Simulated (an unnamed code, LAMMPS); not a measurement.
# Ionic liquid ethylammonium Br- at 410 K (144 atoms): cheaper and dearer calculations compared, part 2 of 2

Aim: see how far forces, energy, pressure and gap of ionic liquid ethylammonium Br- at 410 K (144 atoms) move when the settings change, and what each change costs. A setting counts as converged where the r.m.s. difference of forces stays under 1 % of the r.m.s. force.

unnamed code; Kohn-Sham DFT, PBE+D3(BJ), PAW (set soft_2), plane waves.

The cell: 24 C, 12 N, 96 H and 12 Br. The network of contacts between molecules at the start is that of the classical potential that made the cell. The density was typed from a rule of thumb and may lie off the real one at this temperature. Only the Γ point is sampled in the main run, in a cell whose shortest periodic width is 12 Å.

So far. Step 11 (Functional HSE06+D3(BJ)): Forces differ from the reference by 164 meV/Å r.m.s., 15 % of their size; the pressure by -1.5 GPa and the gap by +1.2 eV. It took 4 min and 14 cycles; the reference's time can't be set against it, since the two runs asked for unlike analyses. Step 12 (Other settings): Forces differ from the reference by 242 meV/Å r.m.s., 22 % of their size; the pressure by -1.8 GPa and the gap by -0.23 eV.

### Step 14. The reference in detail

The comparisons rest on this run, so its electronic structure is set out here.

Length of the force by element:

```csv
element,coordination,atoms,mean length of the force (eV/Å),spread,least,most
Br,all,12,0.206,0.101,0.0855,0.455
C,all,24,2.45,1.14,0.382,4.78
H,all,96,1.34,0.752,0.229,3.81
N,all,12,2.61,1.36,0.730,5.68
```

Löwdin charges by element (they lack the spilled electrons, 0.028 e an atom on average):

```csv
element,coordination,atoms,mean charge (e),spread,least,most
Br,all,12,-0.707,0.023,-0.741,-0.668
C,all,24,-0.306,0.158,-0.501,-0.112
H,all,96,0.249,0.0698,0.147,0.365
N,all,12,-0.333,0.0124,-0.354,-0.311
```

States in the cell by windows of 1 eV, zero at the Fermi level; the larger projections on atomic orbitals stand beside the total:

```csv
from (eV),to (eV),total,H s,C p,Br p,N p,C s,Br s
-14,-13,10.9,2.3,0.6,0.0,0.8,4.3,2.4
-13,-12,21.3,0.7,0.1,0.0,0.2,0.1,20.0
-12,-11,13.0,3.6,2.0,0.0,2.8,3.8,0.5
-11,-10,11.3,3.2,1.7,0.0,2.5,3.4,0.2
-10,-9,25.8,6.5,3.3,0.1,14.8,0.3,0.2
-9,-8,22.2,5.5,3.4,0.1,12.1,0.5,0.2
-8,-7,14.8,3.3,6.1,0.0,4.5,0.6,0.0
-7,-6,18.0,4.7,8.6,0.0,4.0,0.3,0.0
-6,-5,21.2,6.8,12.0,0.1,1.9,0.1,0.0
-5,-4,36.7,11.5,22.2,0.3,2.1,0.2,0.0
-4,-3,25.6,10.5,13.8,0.3,0.7,0.1,0.0
-3,-2,3.6,1.7,1.8,0.1,0.0,0.0,0.0
-2,-1,16.4,0.4,0.2,15.2,0.3,0.0,0.0
-1,0,54.1,0.8,0.6,51.2,0.7,0.1,0.0
0,1,1.6,0.0,0.0,1.5,0.0,0.0,0.0
1,3,0.0,0.0,0.0,0.0,0.0,0.0,0.0
3,4,2.0,1.0,0.2,0.0,0.0,0.2,0.0
4,5,12.2,5.6,1.0,0.3,0.5,0.9,0.1
```

With fixed occupations the program's Fermi level is the highest filled level; weight inside the gap is the broadening of levels at its edges.

Between -21 and -14 eV lie 40 more states.

The levels nearest the highest filled one (over half full), pooled over k-points and spins:

```csv
level less the highest filled one (eV),occupation
-0.309,2
-0.268,2
-0.257,2
-0.225,2
-0.169,2
0,2
3.61,0
4.40,0
4.51,0
4.57,0
4.76,0
4.78,0
```

Electrostatic potential energy in the bc plane at fractional x = 0.146, with atoms of H and C and N and Br within 0.2 Å of it. With pseudopotentials it is smooth inside the atoms' cores, unlike the true potential.

Values in eV, 13 rows by 16 columns, each cell a mean:
```
  6   2 -17  -7   5   6   5   5   6   5   4   2  -3  -9  -5   4
  6   6   5   5   6   5   2  -1   4   5   0 -16  -8   1   4   5
  5   5   5   4   3   4   4   3   5   4  -7 -36 -22   1   4   5
  5   5   4   2   0   2   5   5   5   4   0  -1  -4   3   4   3
  0   5   4  -7 -34 -13 -10  -6   3   4   4   4   4   4  -8 -24
  2   5   1 -20 -19 -16 -39  -9   4   4   1   0   4   4  -3 -12
  5   5   3  -1   4   2  -7   3   5   3  -9 -22  -2   2   4   5
  4   5   4   4   5   5   5   5   5   4  -4 -18  -3   1   4   4
-11   3   1 -11   2   5   6   5   5   4  -4 -10   2   3   3 -11
 -9   2   0 -13   0   5   4 -19 -30  -5   5   4   3   3   4  -3
-22   0   3  -3   1   5   3 -29 -40 -10   5   5   4   4   4   2
  3   5   4   4   5   5   5   3   0   5   6   0  -6   3   4   4
  6   3 -13  -5   5   6   6   6   6   6   5  -2 -19 -21  -9   4
```
Columns run along b (11.7 Å; values clipped at the 3rd and 97th percentile), rows up along c (11.7 Å). Atoms in or near the plane, at fractional coordinates: H at (0.99, 0.33), H at (0.03, 0.18), H at (0.21, 0.30), C at (0.40, 0.58), C at (0.28, 0.62), H at (0.20, 0.55), H at (0.69, 0.50), H at (0.69, 0.37), N at (0.72, 0.82), H at (0.75, 0.06), H at (0.89, 0.00), Br at (0.51, 0.21).

Valence density in the bc plane at fractional x = 0.146, with atoms of H and C and N and Br within 0.2 Å of it. It is the smooth field of the valence electrons, not physical close to the nuclei.

Ten steps, logarithmic in the rise over the least value, from '0' (0.0 e/Å³) to '9' (3.5 e/Å³), each cell a mean:
```
123567764211122221000002456777521
013456653211234432100123445544210
001233332112355553211356665421000
000111111112455554212579986321000
000000011122344443213689996311000
100000122322222221113578876311111
321001234432112111001344444223333
532101356764444431000011111234566
642112467887677652000000001245777
642113678888888752000001001245677
432124777667887631000233211134565
210013454335776420002477642222333
100001111113564310002578764321111
100000000001222100002468765310001
321001111000000000002477643210123
753113554200001222222356421111247
764235786310123455532222111222357
764335776311235777754210001222356
775323555311246755764210000111246
775312444211246776764210000000135
443212222100124666643111222100012
112233332100012344321113565432101
012456553210001111100014787665310
123567764210001110000013577888631
```
Columns run along b (11.7 Å), rows up along c (11.7 Å). Atoms in or near the plane, at fractional coordinates: H at (0.99, 0.33), H at (0.03, 0.18), H at (0.21, 0.30), C at (0.40, 0.58), C at (0.28, 0.62), H at (0.20, 0.55), H at (0.69, 0.50), H at (0.69, 0.37), N at (0.72, 0.82), H at (0.75, 0.06), H at (0.89, 0.00), Br at (0.51, 0.21).

Mean Löwdin charges: Br -0.71, C -0.31, H +0.25, N -0.33 e (they miss 1.2 % of the electrons, so they add up to more than the cell's charge). The largest share in the top eV of filled states is Br p (96 % of the projected weight), and in the lowest eV of empty states H s (58 % of the projected weight).

### Step 15. Distances and neighbours

These statistics describe the geometry on which the runs were made.

Density 1.59 g/cm³, 10.99 Å³ an atom.

g(r), total and by pair (bins of 0.2 Å):

```csv
r (Å),total,H-H,H-C,H-Br,H-N,C-C,C-Br
0.90,0.57,0.00,0.00,0.00,5.20,0.00,0.00
1.10,4.55,0.00,13.70,0.00,13.60,0.00,0.00
1.30,0.00,0.00,0.00,0.00,0.00,0.00,0.00
1.50,1.00,0.73,0.00,0.00,0.00,11.80,0.00
1.70,1.08,2.44,0.00,0.00,0.00,0.00,0.00
1.90,0.58,0.84,0.64,0.00,0.57,0.00,0.00
2.10,1.49,0.49,4.45,0.00,2.54,0.00,0.00
2.30,0.93,1.55,0.81,0.11,0.10,0.00,0.00
2.50,0.99,1.19,0.60,1.57,0.69,0.00,0.00
2.70,0.74,1.02,0.45,0.99,0.68,0.00,0.00
2.90,0.81,1.06,0.62,1.10,0.67,0.00,0.00
3.10,0.71,0.86,0.59,1.54,0.11,0.23,0.00
3.30,0.91,0.77,0.93,1.69,1.09,0.19,0.00
3.50,0.93,0.76,0.66,1.68,0.71,0.35,1.23
3.70,0.92,0.90,0.80,1.21,0.72,1.08,1.76
3.90,0.96,0.81,0.90,1.61,0.54,1.17,3.74
4.10,0.91,0.87,0.65,1.20,0.81,0.77,3.13
4.30,0.91,0.90,0.93,1.06,0.68,1.07,1.66
4.50,1.02,1.09,0.82,0.86,1.05,1.29,1.84
4.70,1.00,0.85,1.11,1.06,1.21,0.98,1.38
4.90,1.05,1.08,1.06,0.75,1.11,1.36,1.19
5.10,1.04,0.97,1.03,1.03,1.10,1.42,1.26
5.30,1.04,0.97,0.96,1.15,1.27,1.17,0.70
5.50,1.04,1.09,1.15,0.92,0.93,0.57,0.65
5.70,1.07,1.16,1.02,0.86,1.29,1.07,0.40
```

Bonds by pair of elements; cutoffs follow the first minimum of g(r), held within bounds set by covalent radii, and pairs that aren't listed don't count as bonded:

```csv
pair A-B,cutoff (Å),bonds,mean length (Å),spread (Å),shortest (Å),B about A,A about B
H-C,1.34,60,1.10,0.041,1.01,0.625,2.5
H-N,1.27,36,1.03,0.029,0.967,0.375,3
C-C,1.85,12,1.50,0.027,1.44,1,1
C-N,1.79,12,1.45,0.038,1.40,0.5,1
```

How many atoms have how many bonded neighbours:

```csv
element,mean,0,1,4
Br,0,12,0,0
C,4,0,0,24
H,1,0,96,0
N,4,0,0,12
```

First main peaks of g(r), for some of the pairs, lie near 1.7 Å (H-H), 1.1 Å (H-C), 1.0 Å (H-N), 1.5 Å (C-C) and 4.0 Å (C-Br). Counting bonds as in the table, all C atoms have 4, all H atoms have 1 and all N atoms have 4 bonded neighbours.

A closer look about N113, which bears the longest force: 18 atoms, nearest first, numbered in the order of the input, with positions taken from that point.

```csv
atom,x,y,z,distance (Å),bonds,Löwdin charge (e),Fx,Fy,Fz (eV/Å)
N113,0.00,0.00,0.00,0.00,4,-0.33,4.84,2.00,2.20
H120,-0.24,0.02,-0.96,0.99,1,0.34,-0.57,-0.05,-2.10
H121,0.00,0.93,0.43,1.03,1,0.33,-0.07,1.10,-0.24
H119,1.06,-0.19,0.15,1.09,1,0.32,-1.27,-0.31,-0.75
C112,-0.80,-0.78,0.85,1.41,4,-0.17,1.38,-4.49,-0.87
H118,-1.61,-0.18,1.01,1.91,1,0.21,-2.77,1.36,1.47
H117,-0.27,-1.25,1.68,2.11,1,0.23,0.03,1.30,0.69
C111,-1.11,-2.02,0.08,2.31,4,-0.48,-1.25,0.03,-1.60
H116,-1.69,-1.85,-0.85,2.65,1,0.17,0.62,-0.04,0.29
H115,-0.26,-2.67,-0.09,2.68,1,0.19,0.95,0.22,-0.41
H114,-1.69,-2.67,0.65,3.23,1,0.21,-1.60,-1.14,1.44
Br144,0.17,1.94,2.66,3.30,0,-0.69,-0.14,0.00,0.04
H7,2.28,0.92,-2.35,3.40,1,0.20,0.05,0.26,-0.84
Br139,-0.95,-0.42,-3.27,3.44,0,-0.71,0.01,0.14,0.03
Br141,0.95,3.20,-1.20,3.55,0,-0.71,-0.06,0.11,-0.03
Br138,3.52,-0.81,0.48,3.64,0,-0.67,-0.17,0.02,-0.05
H42,2.94,1.76,1.48,3.73,1,0.35,0.36,-0.08,0.57
H72,-2.80,1.44,2.19,3.84,1,0.19,-1.77,-0.23,0.56
```

The column of bonds counts only the pairs H-C within 1.34 Å, H-N within 1.27 Å, C-C within 1.85 Å, C-N within 1.79 Å; other neighbours, such as metal atoms beside each other in a compound, aren't counted, and periodic images can show an atom twice.

### Step 16. What came out

| Quantity | Value |
| --- | --- |
| free energy per atom | -316.6454 eV/atom |
| pressure | 2.092 GPa |
| r.m.s. force component | 1.084 eV/Å |
| gap (highest filled to lowest empty level) | 3.614 eV |
| wall time of the 10 DFT runs | 17 min |

**Reading.** Tightening the reference moves its forces by 0.51 % with a cutoff of 600 eV and 0.29 % with the k-mesh 2×2×2, within the tolerance. Of the other numerical variants, support functions high (0.60 %) and support functions low (0.64 %) stay within 1 % of the reference. Among the changes of functional, dispersion, potentials or spin set against this reference that can be judged, functional HSE06+D3(BJ) moves the forces most, by 164 meV/Å r.m.s. (15 %). Left aside here: accuracy = "high", hamiltonian.xc = "lda" and scf.initial_density.chi_scale = 0.1 (242 meV/Å). At 144 atoms the fastest of the runs at a preset level, support functions low, takes roughly 4.0 times the time of plane waves (whose run also made extra analyses, so the like-for-like ratio is larger), in 11 SCF cycles against 9. Differences between support functions and plane waves include what basis error the plane-wave run still has. The gap changes by +1.17 eV with HSE06 (besides, the parameters of the dispersion term change with the functional).

Filled and empty levels are parted by 3.61 eV (at Γ alone); a semilocal functional tends to put such gaps too low. In a disordered cell it changes from sample to sample and from frame to frame. Counting bonds as in the table, all C atoms have 4, all H atoms have 1 and all N atoms have 4 bonded neighbours.

**Limits.** The force components of 1.1 eV/Å r.m.s. reflect the temperature of the frame as well as the gap between the generating potential and DFT, above all in bond lengths inside molecules. The pressure of 2.1 GPa is that of one thermal frame, in which the classical model's bond lengths enter as well as the volume, without the kinetic term and with the strain of bonds inside molecules.

Measured cost of this study's runs, whether or not they are used above (H8C2BrN, 144 atoms), on shared hosts:

| program | run | level | k-mesh | cutoff | hardware | wall time |
| --- | --- | --- | --- | --- | --- | --- |
| unnamed code | SCF and DOS | PBE+D3(BJ) | 1×1×1 | 420 eV | 4 threads of Arm Neoverse V1 | 19 s |
| unnamed code | SCF and DOS | PBE+D3(BJ), low-accuracy support functions | 1×1×1 | 420 eV | 4 threads of Arm Neoverse V1 | 78 s |
| unnamed code | SCF and DOS | PBE+D3(BJ) | 1×1×1 | 1320 eV | 4 threads of Arm Neoverse V1 | 2.8 min |
| unnamed code | SCF and DOS | PBE+D3(BJ) | 1×1×1 | 600 eV | 4 threads of Arm Neoverse V1 | 29 s |
| unnamed code | SCF and DOS | PBE+D3(BJ) | 2×2×2 | 420 eV | 4 threads of Arm Neoverse V1 | 2.7 min |
| unnamed code | SCF and DOS | PBE+D4 | 1×1×1 | 420 eV | 4 threads of Arm Neoverse V1 | 21 s |
| unnamed code | SCF and DOS | PBE+D3(BJ), high-accuracy support functions | 1×1×1 | 420 eV | 4 threads of Arm Neoverse V1 | 3.8 min |
| unnamed code | SCF and DOS | r2SCAN+D3(BJ) | 1×1×1 | 500 eV | 4 threads of Arm Neoverse V1 | 56 s |
| unnamed code | SCF and DOS | HSE06+D3(BJ) | 1×1×1 | 420 eV | 4 threads of Arm Neoverse V1 | 4 min |
| unnamed code | SCF and DOS | LDA+D3(BJ) | 1×1×1 | 420 eV | 4 threads of Arm Neoverse V1 | 22 s |

[Logs are printed without paths, hosts, clocks, repeated set-up lines and the standing remarks that a program may print on its own settings, such as how far it seeks lower states.]

[Hosts, paths, dates, database ids (printed as entryN), source tags and the programs' standing remarks are cut or masked in the printed files.]
